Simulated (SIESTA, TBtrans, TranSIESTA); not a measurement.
## two Li(100) faces with their outer planes 2.6 Å apart: electron transport, first of a series

How does the conductance change along a series of junctions, the first being two Li(100) faces with their outer planes 2.6 Å apart? The current runs along the third cell vector; the first and last atoms are layers of the leads.

Main program and level: SIESTA 5.4.2, TranSIESTA 5.4.2 and TBtrans 5.4.2; PBE, numerical atomic orbitals (DZP), PseudoDojo norm-conserving files converted to PSML; Green functions with half-infinite leads, in the first sound run; inputs show where later runs differ.

### Step 1. Set-up

The cell holds 12 atoms: 12 Li. Cell: a = 3.440 Å, b = 3.440 Å, c = 21.520 Å, α = 90.0°, β = 90.0°, γ = 90.0°. Regions: left electrode layer, 4 atoms (4 Li); scattering region, 4 atoms (4 Li); right electrode layer, 4 atoms (4 Li). The structure's axis is c.

As a file:

```xyz
12
Lattice="3.4400 0.0000 0.0000 0.0000 3.4400 0.0000 0.0000 0.0000 21.5200" Properties=species:S:1:pos:R:3 pbc="T T T"
Li    0.0000    0.0000    0.8600
Li    1.7200    1.7200    2.5800
Li    0.0000    0.0000    4.3000
Li    1.7200    1.7200    6.0200
Li    0.0000    0.0000    7.7400
Li    1.7200    1.7200    9.4600
Li    0.0000    0.0000   12.0600
Li    1.7200    1.7200   13.7800
Li    0.0000    0.0000   15.5000
Li    1.7200    1.7200   17.2200
Li    0.0000    0.0000   18.9400
Li    1.7200    1.7200   20.6600
```

### Step 2. One principal layer of the lead

The half-infinite leads enter through self-energies, which come from the Hamiltonian of one bulk principal layer. This run also gives the lead's Fermi level, to which the junction is matched.

Contents of ELEC.fdf:

```
SystemLabel ELEC
NumberOfAtoms 4
NumberOfSpecies 1
%block ChemicalSpeciesLabel
  1 3 Li
%endblock ChemicalSpeciesLabel
LatticeConstant 1.0 Ang
%block LatticeVectors
  3.440000 0.000000 0.000000
  0.000000 3.440000 0.000000
  0.000000 0.000000 6.880000
%endblock LatticeVectors
AtomicCoordinatesFormat Ang
%block AtomicCoordinatesAndAtomicSpecies
  0.000000 0.000000 0.860000 1
  1.720000 1.720000 2.580000 1
  0.000000 0.000000 4.300000 1
  1.720000 1.720000 6.020000 1
%endblock AtomicCoordinatesAndAtomicSpecies
XC.Functional GGA
XC.Authors PBE
PAO.BasisSize DZP
PAO.EnergyShift 0.01 Ry
PAO.SplitNorm 0.15
Mesh.Cutoff 300 Ry
ElectronicTemperature 300 K
Spin non-polarized
MaxSCFIterations 200
SCF.MustConverge true
SCF.DM.Tolerance 0.0001
SCF.H.Tolerance 0.001 eV
SCF.Mixer.Method Pulay
SCF.Mixer.Weight 0.05
SCF.Mixer.History 10
WriteMullikenPop 1
PAO.Polarization.NonPerturbative true
%block kgrid.MonkhorstPack
  8 0 0 0.0
  0 8 0 0.0
  0 0 14 0.0
%endblock kgrid.MonkhorstPack
Diag.ParallelOverK true
TS.HS.Save true
TS.DE.Save true
```

Command:

```console
$ OMP_NUM_THREADS=1 mpirun -n 4 siesta ELEC.fdf > s0.lead.out
```

Log:

```text
[set-up: chosen lines alone; mixer, timer, moment and ruler lines and repeats of a warning are left out throughout]
                           *  WELCOME TO SIESTA  *
reinit: Reading from file ELEC.fdf
reinit: System Label: ELEC
Semicore shell(s) with  2 electrons included in the valence for Li
%block PAO.Basis                 # Define Basis set
# WARNING: This information might be incomplete!
Li                    3                    # Species label, number of l-shells
 n=1   0   1                         # n, l, Nzeta
   2.447
   1.000
 n=2   0   2                         # n, l, Nzeta
   8.986      6.783
   1.000      1.000
 n=2   1   1                         # n, l, Nzeta
   8.986
   1.000
%endblock PAO.Basis
siesta: System type = bulk
initatomlists: Number of atoms, orbitals, and projectors:      4    24    32
redata: Spin configuration                          = none
redata: Mesh Cutoff                                 =   300.0000 Ry
redata: Max. number of SCF Iter                     =      200
Total number of electrons:    12.000000
siesta: k-grid: Number of k-points = 488
Attempting to read DM from file... Failed...
InitMesh: MESH = 36 x 36 x 72 = 93312
InitMesh: Mesh cutoff (required, used) =   300.000   302.684 Ry
[...]
iscf     Eharris(eV)        E_KS(eV)     FreeEng(eV)     dDmax    Ef(eV) dHmax(eV)
   scf:    1     -775.503993     -783.424297     -783.428122  0.734525 -6.026734  0.392562
   scf:    2     -783.424451     -783.424374     -783.428200  0.000375 -6.027466  0.371778
   scf:    3     -783.425647     -783.425030     -783.428878  0.006798 -6.040591  0.000375
   scf:    4     -783.425029     -783.425030     -783.428878  0.000157 -6.040906  0.001675
   scf:    5     -783.425030     -783.425030     -783.428878  0.000037 -6.040877  0.000241
SCF Convergence by DM+H criterion
max |DM_out - DM_in|         :     0.0000366267
max |H_out - H_in|      (eV) :     0.0002408140
SCF cycle converged after 5 iterations
[...]
siesta: E_KS(eV) =             -783.4250
[...]
Max    0.000000    constrained
[...]
siesta: Final energy (eV):
siesta:  Band Struct. =    -450.818310
siesta:       Kinetic =     568.388601
siesta:       Hartree =     195.345214
siesta:         Edftu =       0.000000
siesta:       Eso     =       0.000000
siesta:    Ext. field =       0.000000
siesta:         Exch. =    -171.618235
siesta:         Corr. =     -10.050564
siesta:     Bulk bias =       0.000000
siesta:   Exch.-corr. =    -181.668799
siesta:  Ion-electron =   -1176.336244
siesta:       Ion-ion =    -189.153801
siesta:       Ekinion =       0.000000
siesta: D3 dispersion =       0.000000
siesta:         Total =    -783.425030
siesta:         Fermi =      -6.040877
[...]
WARNING: BASIS_ENTHALPY and BASIS_HARRIS_ENTHALPY files are deprecated. They will be removed in future releases.
[...]
Mulliken Atomic Populations:
Atom #   charge [q] valence [e]  Species
     1     0.000000    3.000000  Li
     2    -0.000000    3.000000  Li
     3     0.000000    3.000000  Li
     4    -0.000000    3.000000  Li
--------------------
 Total    -0.000000
[...]
Job completed
Job completed
```

Elapsed: 3.6 s, on 4 MPI ranks of Arm Neoverse V1, shared host; peak memory 0.67 GiB.

Numbers from this step:

```
free energy                                    : -783.4289 eV
Fermi energy                                   : -6.041 eV
orbitals                                       : 24
largest coupling past the next principal layer : 0.002195 eV
```

SIESTA lists orbital radii in bohr. The longest on the lead's atoms, 8.99 bohr, is 4.76 Å, so two such orbitals overlap up to 9.51 Å; the nearest atoms of layers two apart are 8.94 Å apart. The projectors of the pseudopotentials let the Hamiltonian reach a little farther than the overlap.

A principal layer may touch only the next one. The stored Hamiltonian's elements past the next layer are 0.0022 eV at most, small enough to leave out.

### Step 3. The junction at zero bias, case gap 2.6 Å

This step: PBE, numerical atomic orbitals (DZP), PseudoDojo norm-conserving files converted to PSML; open system by non-equilibrium Green functions (TranSIESTA 5.4.2).

Now the junction itself. A periodic cycle gives a start, then the density is found from Green functions with open boundaries, summed on a complex contour that starts below the deepest valence shell.

Contents of DEV.fdf:

```
SystemLabel DEV
NumberOfAtoms 12
NumberOfSpecies 1
%block ChemicalSpeciesLabel
  1 3 Li
%endblock ChemicalSpeciesLabel
LatticeConstant 1.0 Ang
%block LatticeVectors
  3.440000 0.000000 0.000000
  0.000000 3.440000 0.000000
  0.000000 0.000000 21.520000
%endblock LatticeVectors
AtomicCoordinatesFormat Ang
%block AtomicCoordinatesAndAtomicSpecies
  0.000000 0.000000 0.860000 1
  1.720000 1.720000 2.580000 1
  0.000000 0.000000 4.300000 1
  1.720000 1.720000 6.020000 1
  0.000000 0.000000 7.740000 1
  1.720000 1.720000 9.460000 1
  0.000000 0.000000 12.060000 1
  1.720000 1.720000 13.780000 1
  0.000000 0.000000 15.500000 1
  1.720000 1.720000 17.220000 1
  0.000000 0.000000 18.940000 1
  1.720000 1.720000 20.660000 1
%endblock AtomicCoordinatesAndAtomicSpecies
XC.Functional GGA
XC.Authors PBE
PAO.BasisSize DZP
PAO.EnergyShift 0.01 Ry
PAO.SplitNorm 0.15
Mesh.Cutoff 300 Ry
ElectronicTemperature 300 K
Spin non-polarized
MaxSCFIterations 200
SCF.MustConverge true
SCF.DM.Tolerance 0.002
SCF.H.Tolerance 0.03 eV
TS.SCF.DM.Tolerance 0.0001
TS.SCF.H.Tolerance 2.205e-04 Ry
SCF.Mixer.Method Pulay
SCF.Mixer.Weight 0.05
SCF.Mixer.History 10
WriteMullikenPop 1
PAO.Polarization.NonPerturbative true
%block kgrid.MonkhorstPack
  8 0 0 0.0
  0 8 0 0.0
  0 0 3 0.0
%endblock kgrid.MonkhorstPack
%block TS.Elecs
  Left
  Right
%endblock TS.Elecs
%block TS.Elec.Left
  HS ELEC.TSHS
  DM-init bulk
  chemical-potential Left
  semi-inf-direction -A3
  electrode-position 1
  bulk true
  Eta 0.0001 eV
  Out-of-core true
  tbt.Out-of-core false
%endblock TS.Elec.Left
%block TS.Elec.Right
  HS ELEC.TSHS
  DM-init bulk
  chemical-potential Right
  semi-inf-direction +A3
  electrode-position end -1
  bulk true
  Eta 0.0001 eV
  Out-of-core true
  tbt.Out-of-core false
%endblock TS.Elec.Right
%block TS.ChemPots
  Left
  Right
%endblock TS.ChemPots
%block TS.ChemPot.Left
  mu V/2
  contour.eq
    begin
      C-Left
      T-Left
    end
%endblock TS.ChemPot.Left
%block TS.Contour.C-Left
  part circle
  from -70.0 eV + V/2 to -10 kT + V/2
  points 40
  method g-legendre
%endblock TS.Contour.C-Left
%block TS.Contour.T-Left
  part tail
  from prev to inf
  points 10
  method g-fermi
%endblock TS.Contour.T-Left
%block TS.ChemPot.Right
  mu -V/2
  contour.eq
    begin
      C-Right
      T-Right
    end
%endblock TS.ChemPot.Right
%block TS.Contour.C-Right
  part circle
  from -70.0 eV - V/2 to -10 kT - V/2
  points 40
  method g-legendre
%endblock TS.Contour.C-Right
%block TS.Contour.T-Right
  part tail
  from prev to inf
  points 10
  method g-fermi
%endblock TS.Contour.T-Right
TS.Elecs.Neglect.Principal true
TS.Contours.Eq.Pole 2.5 eV
%block TS.Contours.nEq
  neq
%endblock TS.Contours.nEq
%block TS.Contour.nEq.neq
  part line
  from -|V|/2 - 5 kT to |V|/2 + 5 kT
  delta 0.02 eV
  method mid-rule
%endblock TS.Contour.nEq.neq
Diag.ParallelOverK true
SaveElectrostaticPotential true
DM.UseSaveDM true
SolutionMethod transiesta
TS.Voltage 0 eV
TS.SCF.dQ.Converge false
TS.Contours.nEq.Eta 0.005 eV
```

Command:

```console
$ OMP_NUM_THREADS=1 mpirun -n 4 siesta DEV.fdf > s0.scf0.out
```

Log:

```text
[set-up: chosen lines alone; mixer, timer, moment and ruler lines and repeats of a warning are left out throughout]
                           *  WELCOME TO SIESTA  *
reinit: Reading from file DEV.fdf
reinit: System Label: DEV
Semicore shell(s) with  2 electrons included in the valence for Li
# WARNING: This information might be incomplete!
siesta: System type = bulk
initatomlists: Number of atoms, orbitals, and projectors:     12    72    96
redata: Spin configuration                          = none
redata: Mesh Cutoff                                 =   300.0000 Ry
redata: Max. number of SCF Iter                     =      200
Total number of electrons:    36.000000
siesta: k-grid: Number of k-points = 110
Electrode: Left has very few k-points in the semi-infinite direction, at least 20 is recommended.
ts: Voltage                                         =    0.0000 Volts
ts: Electronic temperature                          =  300.000000 K
ts: Solution method                                 =    BTD
ts:           >> Electrodes <<
ts: >> Left
ts:   Semi-infinite direction for electrode         = negative wrt. E3
ts:   Chemical shift                                =    0.000000 eV
ts:   Electronic temperature                        =  300.000000 K
ts:   Bulk H, S in electrode region                 =    T
ts: >> Right
ts:   Semi-infinite direction for electrode         = positive wrt. E3
ts:   Chemical shift                                =    0.000000 eV
ts:   Electronic temperature                        =  300.000000 K
ts:   Bulk H, S in electrode region                 =    T
ts:            >> Residual contour <<
ts:    Number of poles                              =   16
ts:          >> Equilibrium contour <<
 Left principal cell is extending out with 64 elements:
    Atom 4 connects with atom 1
    Orbital 23 connects with orbital 5
    Hamiltonian value: |H(23,2357)|@R=2 =  0.223E-02 eV
    Overlap          :  S(23,2357)|@R=2 = -0.655E-05
 Right principal cell is extending out with 64 elements:
    Atom 1 connects with atom 4
    Orbital 5 connects with orbital 23
    Hamiltonian value: |H(5,3551)|@R=-2 =  0.223E-02 eV
    Overlap          :  S(5,3551)|@R=-2 = -0.655E-05
Attempting to read DM, EDM from TSDE file... Failed...
Attempting to read DM from file... Failed...
transiesta: Initialization run using siesta
InitMesh: MESH = 36 x 36 x 240 = 311040
InitMesh: Mesh cutoff (required, used) =   300.000   302.684 Ry
[...]
iscf     Eharris(eV)        E_KS(eV)     FreeEng(eV)     dDmax    Ef(eV) dHmax(eV)
   scf:    1    -2316.697205    -2346.332533    -2346.343369  0.887161 -5.908285 21.106795
   scf:    2    -2334.951198    -2346.806187    -2346.820444  0.032966 -6.353649 19.246499
   scf:    3    -2350.349811    -2349.928742    -2349.941012  0.017594 -6.091205  1.919382
   scf:    4    -2350.111440    -2350.065834    -2350.078249  0.007420 -6.037639  0.670988
   scf:    5    -2349.378950    -2349.870615    -2349.881882  0.011590 -6.063904  5.246361
   scf:    6    -2350.171272    -2350.089538    -2350.101639  0.005367 -6.082422  1.229926
   scf:    7    -2349.723643    -2349.995069    -2350.007331  0.007236 -6.053737  2.906423
   scf:    8    -2349.193005    -2349.663758    -2349.676002  0.004463 -6.133808  7.343228
   scf:    9    -2350.243131    -2350.077121    -2350.089436  0.005966 -6.095627  1.706622
   scf:   10    -2350.091380    -2350.101592    -2350.113706  0.002707 -6.082015  0.357964
   scf:   11    -2350.101072    -2350.102313    -2350.114492  0.000566 -6.086177  0.156287
mix: Pulay -- inversion failed, > SVD [rank/size] 6 / 9
   scf:   12    -2350.102561    -2350.102529    -2350.114692  0.000230 -6.085880  0.004750
SCF Convergence by DM+H criterion
max |DM_out - DM_in|         :     0.0002296529
max |H_out - H_in|      (eV) :     0.0047495686
SCF cycle converged after 12 iterations
[...]
*  WELCOME TO TRANSIESTA  *
[...]
transiesta: Initializing bulk DM in electrodes.
[...]
transiesta: Charge distribution, target =     36.00000
Total charge                  [Q]  :     36.03708
Device                        [D]  :     11.35579
Left                          [E1] :    11.30673
Left                 / device [C1] :     0.68728
Right                         [E2] :    11.30673
Right                / device [C2] :     0.68728
Other                         [O]  :      0.69327
Excess charge                [dQ]  :  3.70793E-02
ts-q:         D        E1        C1        E2        C2         dQ
ts-q:    11.279    11.307     0.673    11.307     0.674 -0.670E-01
[...]
iscf     Eharris(eV)        E_KS(eV)     FreeEng(eV)     dDmax    Ef(eV) dHmax(eV)
ts-scf:    1    -2468.964431    -2470.195181    -2470.195181  0.023430 -6.085880  0.655996
ts-q:    11.466    11.307     0.710    11.307     0.710  0.194E+00
ts-scf:    2    -2474.967624    -2472.801269    -2472.801269  0.042205 -6.085880  2.419073
ts-q:    11.318    11.307     0.687    11.307     0.687 -0.153E-02
ts-scf:    3    -2468.946300    -2470.919796    -2470.919796  0.029360 -6.085880  0.073360
ts-q:    11.315    11.307     0.686    11.307     0.686 -0.708E-02
ts-scf:    4    -2470.816973    -2470.868943    -2470.868943  0.001668 -6.085880  0.039639
ts-q:    11.314    11.307     0.686    11.307     0.686 -0.695E-02
ts-scf:    5    -2470.878332    -2470.873634    -2470.873634  0.000404 -6.085880  0.042067
ts-q:    11.314    11.307     0.687    11.307     0.687 -0.528E-02
ts-scf:    6    -2470.978513    -2470.925938    -2470.925938  0.001505 -6.085880  0.013270
ts-q:    11.323    11.307     0.691    11.307     0.691  0.108E-01
ts-scf:    7    -2471.373044    -2471.149143    -2471.149143  0.003842 -6.085880  0.186671
ts-q:    11.253    11.307     0.673    11.307     0.673 -0.944E-01
ts-scf:    8    -2468.834871    -2470.043393    -2470.043393  0.023337 -6.085880  1.010014
ts-q:    11.319    11.307     0.689    11.307     0.689  0.340E-02
ts-scf:    9    -2472.004909    -2471.026883    -2471.026883  0.022202 -6.085880  0.112184
ts-q:    11.311    11.307     0.688    11.307     0.688 -0.703E-02
ts-scf:   10    -2470.831000    -2470.930084    -2470.930084  0.002372 -6.085880  0.027727
ts-q:    11.313    11.307     0.688    11.307     0.688 -0.523E-02
ts-scf:   11    -2470.958549    -2470.944165    -2470.944165  0.000525 -6.085880  0.012124
ts-q:    11.312    11.307     0.688    11.307     0.688 -0.631E-02
ts-scf:   12    -2470.930307    -2470.937339    -2470.937339  0.000315 -6.085880  0.011717
ts-q:    11.312    11.307     0.688    11.307     0.688 -0.557E-02
ts-scf:   13    -2470.955056    -2470.946130    -2470.946130  0.000152 -6.085880  0.004102
ts-q:    11.313    11.307     0.688    11.307     0.688 -0.483E-02
ts-scf:   14    -2470.960851    -2470.953424    -2470.953424  0.000164 -6.085880  0.004958
ts-q:    11.313    11.307     0.688    11.307     0.688 -0.519E-02
ts-scf:   15    -2470.946115    -2470.949803    -2470.949803  0.000076 -6.085880  0.000591
SCF Convergence by DM+H criterion
max |DM_out - DM_in|         :     0.0000758708
max |H_out - H_in|      (eV) :     0.0005908393
     Q(TS) - Q(dev)          :    -0.0051885573
SCF cycle converged after 15 iterations
[...]
siesta: E_KS(eV) =            -2349.9905
[...]
Max    0.343124    constrained
[...]
Max    0.343124    constrained
[...]
transiesta: Charge distribution, target =     36.00000
Total charge                  [Q]  :     35.99481
Device                        [D]  :     11.31257
Left                          [E1] :    11.30673
Left                 / device [C1] :     0.68775
Right                         [E2] :    11.30673
Right                / device [C2] :     0.68775
Other                         [O]  :      0.69327
Excess charge                [dQ]  : -5.18856E-03
[...]
siesta: Final energy (eV):
siesta:  Band Struct. =   -1354.760892
siesta:       Kinetic =    1703.216418
siesta:       Hartree =     610.926982
siesta:         Edftu =       0.000000
siesta:       Eso     =       0.000000
siesta:    Ext. field =       0.000000
siesta:         Exch. =    -514.126702
siesta:         Corr. =     -30.052886
siesta:     Bulk bias =       0.000000
siesta:   Exch.-corr. =    -544.179588
siesta:  Ion-electron =   -3580.219770
siesta:       Ion-ion =    -539.734551
siesta:       Ekinion =       0.000000
siesta: D3 dispersion =       0.000000
siesta:         Total =   -2349.990509
ts:         E-dN  =       0.000000
ts:     Band Stru =    -455.027763
ts:       Kinetic =     567.761588
ts:      Ion-elec =   -2565.724233
ts:         Total =   -2470.949803
siesta:         Fermi =      -6.085880
siesta: Atomic forces (eV/Ang):
siesta:      1   -0.000000    0.000000    0.008884
siesta:      2    0.000000   -0.000000   -0.004626
siesta:      3    0.000000   -0.000000   -0.051555
siesta:      4   -0.000000   -0.000000    0.068986
siesta:      5    0.000000    0.000000   -0.058763
siesta:      6    0.000000   -0.000000    0.343124
siesta:      7   -0.000000   -0.000000   -0.343123
siesta:      8   -0.000000    0.000000    0.058764
siesta:      9    0.000000   -0.000000   -0.068986
siesta:     10   -0.000000   -0.000000    0.051555
siesta:     11   -0.000000   -0.000000    0.004625
siesta:     12    0.000000    0.000000   -0.008885
siesta: ----------------------------------------
siesta:    Tot    0.000000    0.000000   -0.000000
[...]
WARNING: BASIS_ENTHALPY and BASIS_HARRIS_ENTHALPY files are deprecated. They will be removed in future releases.
[...]
Mulliken Atomic Populations:
Atom #   charge [q] valence [e]  Species
     1    -0.000141    3.000141  Li
     2    -0.000145    3.000145  Li
     3     0.008044    2.991956  Li
     4    -0.005000    3.005000  Li
     5     0.002377    2.997623  Li
     6    -0.002540    3.002540  Li
     7    -0.002540    3.002540  Li
     8     0.002377    2.997623  Li
     9    -0.005000    3.005000  Li
    10     0.008044    2.991956  Li
    11    -0.000145    3.000145  Li
    12    -0.000141    3.000141  Li
--------------------
 Total     0.005189
[...]
Job completed
Job completed
```

The job ended after 26 s (4 MPI ranks; peak memory 0.82 GiB).

Numbers from this step:

```
orbitals                         : 72
excess charge of the open region : -0.00519 e
```

The open region is not held to a fixed charge; it ends 0.0052 electron under neutrality, which is small.

(Part 1 of 3 ends here.)

[Logs are printed without paths, hosts, clocks, repeated set-up lines and the standing remarks that a program may print on its own settings, such as how far it seeks lower states.]

[Hosts, paths, dates, database ids (printed as entryN), source tags and the programs' standing remarks are cut or masked in the printed files.]

[The hand estimate by Mott's formula is printed only where it lies within 25 % of the full integral.]
